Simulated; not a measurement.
**InSe (R3m): zone-centre modes under pressure**

Wanted: Grüneisen parameters and pressure coefficients of the modes of InSe (R3m).

Calculated with an electronic-structure code; DFT PBEsol+D3(BJ), scalar-relativistic, plane waves, PAW; PAW set soft_1.

This is a report of a sequence of runs, with most program output left out.

The database entry behind the starting cell differs from later determinations by our own check (c about 1.5 % long), so it need not match the best structure at ambient conditions.

In doubt: the program warns that the response may not be converged on this k-mesh (steps 4, 6), which bears on the force constants and all frequencies.

**1. The structure**

The structure is trigonal, space group R3m (No. 160). Conventional cell: a = 4.000 Å, b = 4.000 Å, c = 25.320 Å, α = 90.00°, β = 90.00°, γ = 120.00°. Nearest to Se lie 3 In at 2.64 Å. Nearest to Se lie 3 In at 2.63 Å. Nearest to In lie 3 Se at 2.64 Å and 1 In at 2.82 Å. Nearest to In lie 3 Se at 2.63 Å and 1 In at 2.82 Å. Farther neighbours and most contacts between anions are not listed.

**2. Bringing the structure to rest**

Harmonic phonons are second derivatives at a point where the forces vanish, and they are wanted at zero stress, so atoms and cell are relaxed first.

Input file input.yaml:

```yaml
crystal:
  lattice:
    - [2.0, 1.1547005384, 8.44]
    - [-2.0, 1.1547005384, 8.44]
    - [0.0, -2.3094010768, 8.44]
  atoms:
    - { symbol: Se, position: [0.3835, 0.3835, 0.3835] }
    - { symbol: Se, position: [0.1719, 0.1719, 0.1719] }
    - { symbol: In, position: [1.0, 0.0, 0.0] }
    - { symbol: In, position: [0.8886, 0.8886, 0.8886] }
kpoints:
  mp_grid: { grid: [12, 12, 12] }
hamiltonian:
  xc: pbesol
  dispersion: d3bj
  pseudopotentials: { kind: paw, paw: { folder: soft_1 }, xc_functional: pbe }
scf:
  occupations: { method: gaussian, width: 0.02 }
output:
  forces: true
  stress: true
  eigenvalues: true
  write_density: true
  write_potential: true
  elf: true
  volumetric_format: npy
relax:
  adjacent_minimum: "off"
  f_tol: 0.005
  max_steps: 80
  cell: { stress_tol: 0.05 }
```

The run is started by

```console
> dft run input.yaml --threads 8 --pin off --max-ram 16384MiB --backend cpu --events-out ev --progress --plain --runs-dir out
```

Wall time 3.1 min (8 threads of Arm Neoverse N1, shared host); peak memory 0.94 GiB.

Relaxation path:

| step | energy less that of the first step (eV) | largest force component (eV/Å) | pressure (GPa) | volume (Å³) |
| --- | --- | --- | --- | --- |
| 1 | 0.0000 | 0.2903 | -1.44 | 116.95 |
| 2 | 0.0089 | 0.9529 | 1.13 | 105.87 |
| 3 | -0.0414 | 0.0813 | -0.32 | 111.77 |
| 4 | -0.0480 | 0.0727 | 0.11 | 108.58 |
| 5 | -0.0465 | 0.1058 | 0.17 | 109.43 |
| 6 | -0.0495 | 0.0214 | 0.01 | 109.29 |
| 7 | -0.0496 | 0.0008 | 0.00 | 109.51 |
| 8* | -0.0489 | 0.0009 | 0.00 | 109.51 |

Relaxation steps marked * repeat the geometry before them on a plane-wave basis chosen anew for their cell, so energy and pressure can jump there. Relaxation steps 2, 5 were tried and not accepted.

The run keeps the 6 symmetry operations that it works with, so distortions that break them were not tested.

| conventional cell, symmetrised | before | after | change |
| --- | --- | --- | --- |
| a (Å) | 4.000 | 3.961 | -1.0 % |
| b (Å) | 4.000 | 3.961 | -1.0 % |
| c (Å) | 25.320 | 24.182 | -4.5 % |
| volume (Å³/atom) | 29.24 | 27.38 | -6.4 % |

The atoms that moved most (Å, as changes of fractional coordinates times the final cell):

| atom | dx | dy | dz | length |
| --- | --- | --- | --- | --- |
| Se2 | 0.000 | 0.000 | -0.105 | 0.105 |
| Se1 | 0.000 | 0.000 | 0.104 | 0.104 |
| In3 | 0.000 | 0.000 | 0.028 | 0.028 |
| In4 | 0.000 | 0.000 | -0.027 | 0.027 |

This step gave:

```
pressure          : -5.45e-4 GPa
gap on the k-mesh : 0.3411 eV
volume per atom   : 27.38 Å³
```

ELF in the ac plane of the cell as run, not the conventional one, at fractional y = 0.001, with atoms of In within 0.2 Å of it. It is the smooth field of the valence electrons, not physical close to the nuclei.

Ten even steps from '_' (0.01) to '@' (0.82), each cell a mean:
```
____..::....____::**%%%%##++::::::::--==++--..
..____..::....____..==**##++--::......::==++--
--..__..::::::..____..--====--::::..__..::==++
++--::..::::::::::..____..::::::::::____..::==
++++----::::::------..______....::::::____..--
--++++----::::::======::..______....::::....::
::--++++==--::::--++++++--..______..::::::..::
::----++++--::::--==****++==..______..::::::::
::::::--====--::::--++******==..____..::----::
--::::::----::::::::==++******==..____::==++++
##++--::::::::......::==******++--..__..==####
@@%%##++--::..______..::==++****++::____--**%%
@@@@@@%%**==::..______..::==++**++==..__..==%%
@@@@@@@@%%##==::________..::--==++==--..__..**
##@@@@@@@@%%##==..______..::::----==--::____::
==%%@@@@%%%%%%##==::..__..::::::::::--::..____
..==@@@@%%##%%%%##==::..::::--::::::::::::..__
__..++@@@@%%##%%%%##==::::--==----::::::::....
..__..++@@@@%%%%@@%%**--::--==++==--::::::::..
::..__..++@@@@@@@@@@%%++::::--++++----......::
::::..__..++@@@@@@@@@@##--::::--++++--::____..
..::::..__..==%%@@@@@@%%++::::----++++--..____
__..::::..__..==##@@@@@@##--::::::--++++--..__
```
Columns run along a (8.4 Å), rows up along c (8.4 Å). Atoms in or near the plane, at fractional coordinates: In at (0.00, 0.00).

Valence density in the ac plane of the cell as run, not the conventional one, at fractional y = 0.001, with atoms of In within 0.2 Å of it. It is the smooth field of the valence electrons, not physical close to the nuclei.

Values in units of 1e0 e/Å³, 12 rows by 16 columns, each cell a mean:
```
7.2 6.3 1.6 0.2 0.1 0.0 0.1 0.2 0.3 0.3 0.8 2.8 2.7 0.8 0.4 2.3
1.0 3.4 3.4 0.9 0.2 0.1 0.0 0.0 0.1 0.1 0.2 1.1 4.3 4.9 1.6 0.4
0.4 0.4 0.9 0.9 0.4 0.2 0.1 0.1 0.0 0.0 0.1 0.1 0.8 3.6 4.8 1.8
1.0 0.3 0.2 0.2 0.3 0.2 0.2 0.2 0.1 0.0 0.0 0.0 0.1 0.4 1.6 2.5
0.7 0.4 0.2 0.1 0.1 0.1 0.1 0.2 0.2 0.1 0.1 0.0 0.0 0.1 0.2 0.5
0.4 0.4 0.2 0.1 0.1 0.0 0.1 0.1 0.2 0.2 0.2 0.1 0.0 0.0 0.1 0.3
0.5 0.6 0.5 0.2 0.1 0.0 0.0 0.0 0.1 0.1 0.2 0.2 0.1 0.0 0.1 0.2
0.3 0.7 1.1 0.7 0.3 0.1 0.0 0.0 0.0 0.1 0.2 0.2 0.2 0.1 0.0 0.1
0.1 0.3 1.0 1.9 1.2 0.4 0.1 0.1 0.0 0.1 0.1 0.3 0.4 0.3 0.1 0.1
0.1 0.1 0.2 0.8 1.8 1.2 0.5 0.2 0.1 0.1 0.1 0.2 0.8 1.6 0.9 0.2
0.6 0.1 0.1 0.1 0.5 0.9 0.8 0.5 0.3 0.3 0.2 0.2 0.4 2.2 5.0 3.3
6.2 1.3 0.1 0.1 0.1 0.2 0.4 0.5 0.4 0.5 0.8 0.8 0.3 0.5 3.1 8.2
```
Columns run along a (8.4 Å), rows up along c (8.4 Å). Atoms in or near the plane, at fractional coordinates: In at (0.00, 0.00).

Electrostatic potential energy in the ac plane of the cell as run, not the conventional one, at fractional y = 0.001, with atoms of In within 0.2 Å of it. With pseudopotentials it is smooth inside the atoms' cores, unlike the true potential.

Values in eV, 12 rows by 16 columns, each cell a mean:
```
-30 -30 -15   5  11  12  11   9   8   5 -10 -27 -23  -7   1 -18
 -8 -25 -28 -12   6  11  12  12  11  10   6 -12 -29 -29 -15   2
  2   2 -10 -14  -2   7  10  11  12  12  11   8  -7 -26 -30 -18
-14   4   8   5   3   6   9  10  11  12  12  12  10   1 -17 -25
 -9  -2   7  10   9   9   9   9   9  10  11  12  12  11   7  -3
  4   4   6   9  11  11  11  10  10   9  10  11  12  12  10   7
  2  -2   3   8  10  11  11  11  10  10   9  10  11  12  12   9
  7  -6 -11  -4   7  10  11  11  11  10   8   7   9  11  12  12
 12   7  -7  -9  -8   3  10  10  11  10   8   3  -1   4   9  11
 11  12   8  -4  -9 -10   1   8   8   9   9   4 -12 -20 -10   5
 -3   9  11  10   2  -8  -9   2   5   3   5   7   0 -22 -30 -23
-28 -12   7  11  11   8   2   1   5  -2 -14  -9   3  -1 -23 -30
```
Columns run along a (8.4 Å; values clipped at the 3rd and 97th percentile), rows up along c (8.4 Å). Atoms in or near the plane, at fractional coordinates: In at (0.00, 0.00).

In this step the volume went from 29.24 to 27.38 Å³/atom.

**3. Tight relaxation**

Phonons need small forces and stress, so the relaxation is finished with tight tolerances on 12×12×12 k points.

input.yaml, the sections that differ from step 2:

```yaml
crystal:
  lattice:
    - [1.98038964, 1.1433784917, 8.0606835568]
    - [-1.98038964, 1.1433784917, 8.0606835568]
    - [0.0, -2.2867569835, 8.0606835568]
  atoms:
    - { symbol: Se, position: [0.3878188541, 0.3878188541, 0.3878188541] }
    - { symbol: Se, position: [0.1675682849, 0.1675682849, 0.1675682849] }
    - { symbol: In, position: [1.001147898, 0.001147898, 0.001147898] }
    - { symbol: In, position: [0.887464963, 0.887464963, 0.887464963] }
scf:
  occupations: { method: fixed }
output:
  forces: true
  stress: true
  eigenvalues: true
relax:
  adjacent_minimum: "off"
  f_tol: 0.001
  max_steps: 60
  cell: { stress_tol: 0.01 }
# kpoints, hamiltonian: as in step 2
```

Run time: 39 s. Hardware: 8 threads; peak memory 0.88 GiB.

Little changed from the start: no atom moved by 0.005 Å and no cell edge by 0.1 %.

This step gave:

| Quantity | Value |
| --- | --- |
| pressure | -5.43e-4 GPa |

The largest force component left is 0.89 meV/Å and the pressure is -0.001 GPa, within the tolerances set. The cell now holds 27.38 Å³/atom.

**4. Modes at rest**

The modes at rest are the reference of the series, and the response to a field gives the dielectric tensor and the Born charges.

input.yaml, as its differences from that of step 3:

```diff
@@ -19,9 +19,6 @@
 output:
-  forces: true
-  stress: true
   eigenvalues: true
-relax:
-  adjacent_minimum: "off"
-  f_tol: 0.001
-  max_steps: 60
-  cell: { stress_tol: 0.01 }
+phonons:
+  method: dfpt
+  dielectric: true
+  rigid_motions: translations
```

The job ended after 20 min (8 threads; peak memory 7.2 GiB; 2.6 h of CPU time).

This step gave:

```yaml
sum_rule_residual_before_enforcement: 8.76e-5 eV/Å²
miss_of_the_charge_sum_rule: 0.007108 e
estimated_error_of_the_dielectric_tensor: 0.04811
estimated_error_of_the_born_charges: 0.02072 e
point_group: 3m
highest_optical_mode_at_the_zone_centre_no_lo_to_term: 230.3 cm⁻¹
lowest_optical_zone_centre_mode: 39.69 cm⁻¹
mean_high_frequency_dielectric_constant: 9.887
largest_born_charge_third_of_the_trace: -2.076 e
mean_static_dielectric_constant: 12.46
top_of_the_zone_centre_spectrum_with_the_field: 230.3 cm⁻¹
```

Without the LO-TO term. Patterns of degenerate modes are one choice out of their space. Modes at Γ, with each element's share of the kinetic energy:

| mode | frequency (cm⁻¹) | symmetry | Se % | In % |
| --- | --- | --- | --- | --- |
| 1 | 0.0 | acoustic | 41 | 59 |
| 2 | 0.0 | acoustic | 41 | 59 |
| 3 | 0.0 | acoustic | 41 | 59 |
| 4 | 39.7 | E | 36 | 64 |
| 5 | 39.7 | E | 36 | 64 |
| 6 | 119.1 | A1 | 70 | 30 |
| 7 | 176.9 | E | 62 | 38 |
| 8 | 176.9 | E | 62 | 38 |
| 9 | 179.5 | E | 61 | 39 |
| 10 | 179.5 | E | 61 | 39 |
| 11 | 191.6 | A1 | 59 | 41 |
| 12 | 230.3 | A1 | 30 | 70 |

Displacements in mode 5 (39.7 cm⁻¹), the largest set to 1:
```
Se1  0.28 -0.91  0.00
Se2 -0.28  0.89  0.00
In3  0.31 -0.99  0.00
In4 -0.31  1.00  0.00
```

Displacements in mode 11 (191.6 cm⁻¹), the largest set to 1:
```
Se1  0.00  0.00  1.00
Se2  0.00  0.00  1.00
In3  0.00  0.00 -0.72
In4  0.00  0.00 -0.66
```

Optical modes at the zone centre, without and with the macroscopic field of the longitudinal modes; each column is sorted by frequency, so a row need not hold one and the same mode. Modes with and without the field, by row:

| rank among optical modes | no field (cm⁻¹) | q along (1, 0, 0) (cm⁻¹) | q along (0, 0, 1) (cm⁻¹) |
| --- | --- | --- | --- |
| 1 | 39.7 | 39.7 | 39.7 |
| 2 | 39.7 | 39.7 | 39.7 |
| 3 | 119.1 | 119.1 | 119.1 |
| 4 | 176.9 | 176.9 | 176.9 |
| 5 | 176.9 | 177.7 | 176.9 |
| 6 | 179.5 | 179.5 | 179.5 |
| 7 | 179.5 | 191.6 | 179.5 |
| 8 | 191.6 | 208.9 | 200.1 |
| 9 | 230.3 | 230.3 | 230.3 |

Born charge (rows field, columns displacement) (e), principal values of the symmetric part by kind of site:

| atom | atoms with these values | low | middle | high | mean |
| --- | --- | --- | --- | --- | --- |
| Se1 | 1 | -2.36 | -2.36 | -1.50 | -2.08 |
| Se2 | 1 | -2.32 | -2.32 | -1.34 | -1.99 |
| In3 | 1 | 1.48 | 2.30 | 2.30 | 2.03 |
| In4 | 1 | 1.36 | 2.39 | 2.39 | 2.04 |

In full for In4:

```
2.39 0.00 0.00
0.00 2.39 0.00
0.00 0.00 1.36
```

High-frequency dielectric tensor:

```
 9.01  0.00  0.00
 0.00  9.01  0.00
 0.00  0.00 11.64
```

Static dielectric tensor (ions relaxed, fixed cell):

```
12.34  0.00  0.00
 0.00 12.34  0.00
 0.00  0.00 12.70
```

Transverse modes. Lines of the infrared spectrum (strongest = 100):

| position (cm⁻¹) | label | relative intensity |
| --- | --- | --- |
| 40 | E | 0.1 |
| 119 | A1 | 0.0 |
| 177 | E | 48 |
| 180 | E | 100 |
| 192 | A1 | 27 |
| 230 | A1 | 0.0 |

Before it was imposed, the acoustic sum rule was missed by 8.8e-5 eV/Å² and the charge sum rule by 0.0071 e. Small misses are needed for a sound result but don't prove that mesh and cutoff are converged. The lowest optical mode is real, 39.7 cm⁻¹.

The log warns of the k mesh: “the force constants stand on the 12×12×12 k-mesh, whose period is 9.69 times the interband length at k = (-0.5000, -0.5000, -0.5000), direct gap 0.341 eV, under 14: take them and everything formed from them as unconverged”. So the frequencies of this run count as unconverged too.

**5. A member of the series: 0.96 times the volume at rest**

The cell is set to 0.96 times the volume at rest, and shape and atoms relax at that volume.

Input file input.yaml:

```yaml
crystal:
  lattice:
    - [1.956039564, 1.1293199688, 7.9321172829]
    - [-1.956039564, 1.1293199688, 7.9321172829]
    - [0.0, -2.2586399376, 7.9321172829]
  atoms:
    - { symbol: Se, position: [0.3888489812, 0.3888489812, 0.3888489812] }
    - { symbol: Se, position: [0.1665627019, 0.1665627019, 0.1665627019] }
    - { symbol: In, position: [1.0014047207, 0.0014047207, 0.0014047207] }
    - { symbol: In, position: [0.8871835962, 0.8871835962, 0.8871835962] }
kpoints:
  mp_grid: { grid: [12, 12, 12] }
hamiltonian:
  xc: pbesol
  dispersion: d3bj
  pseudopotentials: { kind: paw, paw: { folder: soft_1 }, xc_functional: pbe }
scf:
  occupations: { method: gaussian, width: 0.02 }
output:
  forces: true
  stress: true
  eigenvalues: true
relax:
  adjacent_minimum: "off"
  f_tol: 0.001
  max_steps: 60
  cell: { stress_tol: 0.01, fix: [volume] }
```

Wall time 97 s (8 threads); peak memory 0.88 GiB; 12 min of CPU time.

Relaxation path:

| step | energy less that of the first step (eV) | largest force component (eV/Å) | pressure (GPa) | volume (Å³) |
| --- | --- | --- | --- | --- |
| 1 | 0.0000 | 0.1568 | 2.09 | 105.13 |
| 2 | 0.0064 | 0.2395 | 0.96 | 105.13 |
| 3 | -0.0031 | 0.0154 | 1.64 | 105.13 |
| 4 | -0.0031 | 0.0053 | 1.63 | 105.13 |
| 5 | -0.0031 | 0.0001 | 1.63 | 105.13 |
| 6* | -0.0031 | 0.0001 | 1.63 | 105.13 |

Relaxation steps marked * repeat the geometry before them on a plane-wave basis chosen anew for their cell, so energy and pressure can jump there. Relaxation step 2 was tried and not accepted.

Forces are held to the 6 operations that the run works with; a distortion that breaks them can't arise in this run.

| conventional cell, symmetrised | before | after | change |
| --- | --- | --- | --- |
| a (Å) | 3.912 | 3.915 | +0.1 % |
| b (Å) | 3.912 | 3.915 | +0.1 % |
| c (Å) | 23.796 | 23.762 | -0.1 % |
| volume (Å³/atom) | 26.28 | 26.28 | +0.0 % |

The atoms that moved most (Å, as changes of fractional coordinates times the final cell):

| atom | dx | dy | dz | length |
| --- | --- | --- | --- | --- |
| Se1 | 0.000 | 0.000 | 0.023 | 0.023 |
| Se2 | 0.000 | 0.000 | -0.022 | 0.022 |
| In4 | 0.000 | 0.000 | -0.005 | 0.005 |

This step gave:

```yaml
pressure: 1.634 GPa
gap_on_the_k_mesh: 0.4620 eV
volume_per_atom: 26.28 Å³
```

The largest force component left is 0.074 meV/Å, at a pressure of 1.63 GPa.

**6. Zone-centre modes of the member: 0.96 times the volume at rest**

The zone-centre modes follow for 0.96 times the volume at rest, with the response to a field.

input.yaml, the sections that differ from step 5:

```yaml
crystal:
  lattice:
    - [1.957459161, 1.1301395735, 7.9206163256]
    - [-1.957459161, 1.1301395735, 7.9206163256]
    - [0.0, -2.2602791471, 7.9206163256]
  atoms:
    - { symbol: Se, position: [0.3898089591, 0.3898089591, 0.3898089591] }
    - { symbol: Se, position: [0.1656314994, 0.1656314994, 0.1656314994] }
    - { symbol: In, position: [1.0015884995, 0.0015884995, 0.0015884995] }
    - { symbol: In, position: [0.886971042, 0.886971042, 0.886971042] }
scf:
  occupations: { method: fixed }
output:
  eigenvalues: true
phonons:
  method: dfpt
  dielectric: true
  rigid_motions: translations
# kpoints, hamiltonian: as in step 5
# relax: removed
```

Wall time 20 min (8 threads); peak memory 7 GiB.

This step gave:

| Quantity | Value |
| --- | --- |
| sum-rule residual before enforcement | 1.28e-4 eV/Å² |
| miss of the charge sum rule | 0.004286 e |
| estimated error of the dielectric tensor | 0.04611 |
| estimated error of the Born charges | 0.01976 e |
| highest optical mode at the zone centre (no LO-TO term) | 237.5 cm⁻¹ |
| lowest optical zone-centre mode | 40.93 cm⁻¹ |
| mean high-frequency dielectric constant | 10.15 |
| largest Born charge (third of the trace) | -2.098 e |
| mean static dielectric constant | 12.67 |
| top of the zone-centre spectrum with the field | 237.5 cm⁻¹ |

Without the LO-TO term. Patterns of degenerate modes are one choice out of their space. The modes at Γ (shares of kinetic energy by element, %):

| mode | frequency (cm⁻¹) | symmetry | Se % | In % |
| --- | --- | --- | --- | --- |
| 1 | 0.0 | acoustic | 41 | 59 |
| 2 | 0.0 | acoustic | 41 | 59 |
| 3 | 0.0 | acoustic | 41 | 59 |
| 4 | 40.9 | E | 35 | 65 |
| 5 | 40.9 | E | 35 | 65 |
| 6 | 128.1 | A1 | 70 | 30 |
| 7 | 182.0 | E | 62 | 38 |
| 8 | 182.0 | E | 62 | 38 |
| 9 | 185.6 | E | 63 | 37 |
| 10 | 185.6 | E | 63 | 37 |
| 11 | 196.7 | A1 | 59 | 41 |
| 12 | 237.5 | A1 | 30 | 70 |

Transverse modes. Infrared lines, with heights relative to the strongest:

| position (cm⁻¹) | label | relative intensity |
| --- | --- | --- |
| 41 | E | 0.1 |
| 128 | A1 | 0.1 |
| 182 | E | 100 |
| 186 | E | 88 |
| 197 | A1 | 41 |
| 238 | A1 | 0.0 |

Without the LO-TO term the lowest optical mode is real, 40.9 cm⁻¹, and the highest lies at 237.5 cm⁻¹.

The log warns of the k mesh: “the force constants stand on the 12×12×12 k-mesh, whose period is 10.68 times the interband length at k = (-0.5000, -0.5000, -0.5000), direct gap 0.468 eV, under 14: take them and everything formed from them as unconverged”. So the frequencies of this run count as unconverged too.

**7. A member of the series: 1.04 times the volume at rest**

The cell is set to 1.04 times the volume at rest, and shape and atoms relax at that volume.

Input file input.yaml:

```yaml
crystal:
  lattice:
    - [2.0027887661, 1.1563106331, 8.1966465744]
    - [-2.0027887661, 1.1563106331, 8.1966465744]
    - [0.0, -2.3126212666, 8.1966465743]
  atoms:
    - { symbol: Se, position: [0.3866836328, 0.3866836328, 0.3866836328] }
    - { symbol: Se, position: [0.1686824748, 0.1686824748, 0.1686824748] }
    - { symbol: In, position: [1.0007938956, 0.0007938956, 0.0007938956] }
    - { symbol: In, position: [0.8878399968, 0.8878399968, 0.8878399968] }
kpoints:
  mp_grid: { grid: [12, 12, 12] }
hamiltonian:
  xc: pbesol
  dispersion: d3bj
  pseudopotentials: { kind: paw, paw: { folder: soft_1 }, xc_functional: pbe }
scf:
  occupations: { method: gaussian, width: 0.02 }
output:
  forces: true
  stress: true
  eigenvalues: true
relax:
  adjacent_minimum: "off"
  f_tol: 0.001
  max_steps: 60
  cell: { stress_tol: 0.01, fix: [volume] }
```

It took 1.8 min on 8 threads; peak memory 0.92 GiB; 14 min of CPU time.

The steps of the relaxation:

| step | energy less that of the first step (eV) | largest force component (eV/Å) | pressure (GPa) | volume (Å³) |
| --- | --- | --- | --- | --- |
| 1 | 0.0000 | 0.1388 | -1.62 | 113.89 |
| 2 | 0.0067 | 0.2212 | -0.33 | 113.89 |
| 3 | -0.0034 | 0.0074 | -1.15 | 113.89 |
| 4 | -0.0034 | 0.0014 | -1.12 | 113.89 |
| 5 | -0.0034 | 0.0001 | -1.12 | 113.89 |
| 6* | -0.0034 | 0.0001 | -1.12 | 113.89 |

Relaxation steps marked * repeat the geometry before them on a plane-wave basis chosen anew for their cell, so energy and pressure can jump there. Relaxation step 2 was tried and not accepted.

The run keeps the 6 symmetry operations that it works with, so distortions that break them were not tested.

| conventional cell, symmetrised | before | after | change |
| --- | --- | --- | --- |
| a (Å) | 4.006 | 3.996 | -0.2 % |
| b (Å) | 4.006 | 3.996 | -0.2 % |
| c (Å) | 24.590 | 24.711 | +0.5 % |
| volume (Å³/atom) | 28.47 | 28.47 | -0.0 % |

The atoms that moved most (Å, as changes of fractional coordinates times the final cell):

| atom | dx | dy | dz | length |
| --- | --- | --- | --- | --- |
| Se1 | 0.000 | 0.000 | -0.030 | 0.030 |
| Se2 | 0.000 | 0.000 | 0.030 | 0.030 |
| In4 | 0.000 | 0.000 | 0.011 | 0.011 |
| In3 | 0.000 | 0.000 | -0.011 | 0.011 |

Final coordinates:

```xyz
4
Lattice="1.9979 1.1535 8.2371 -1.9979 1.1535 8.2371 0.0000 -2.3069 8.2371" Properties=species:S:1:pos:R:3 pbc="T T T"
Se    0.0000    0.0000    9.5250
Se    0.0000    0.0000    4.1984
In    1.9979    1.1535    8.2457
In    0.0000    0.0000   21.9511
```

Numbers from this step:

| Quantity | Value |
| --- | --- |
| pressure | -1.122 GPa |
| gap on the k-mesh | 0.2952 eV |
| volume per atom | 28.47 Å³ |

The largest force component left is 0.10 meV/Å, at a pressure of -1.12 GPa.

[end of part 1 of 2]

[Logs are printed without paths, hosts, clocks, repeated set-up lines and the standing remarks that a program may print on its own settings, such as how far it seeks lower states.]

[Hosts, paths, dates, database ids (printed as entryN), source tags and the programs' standing remarks are cut or masked in the printed files.]
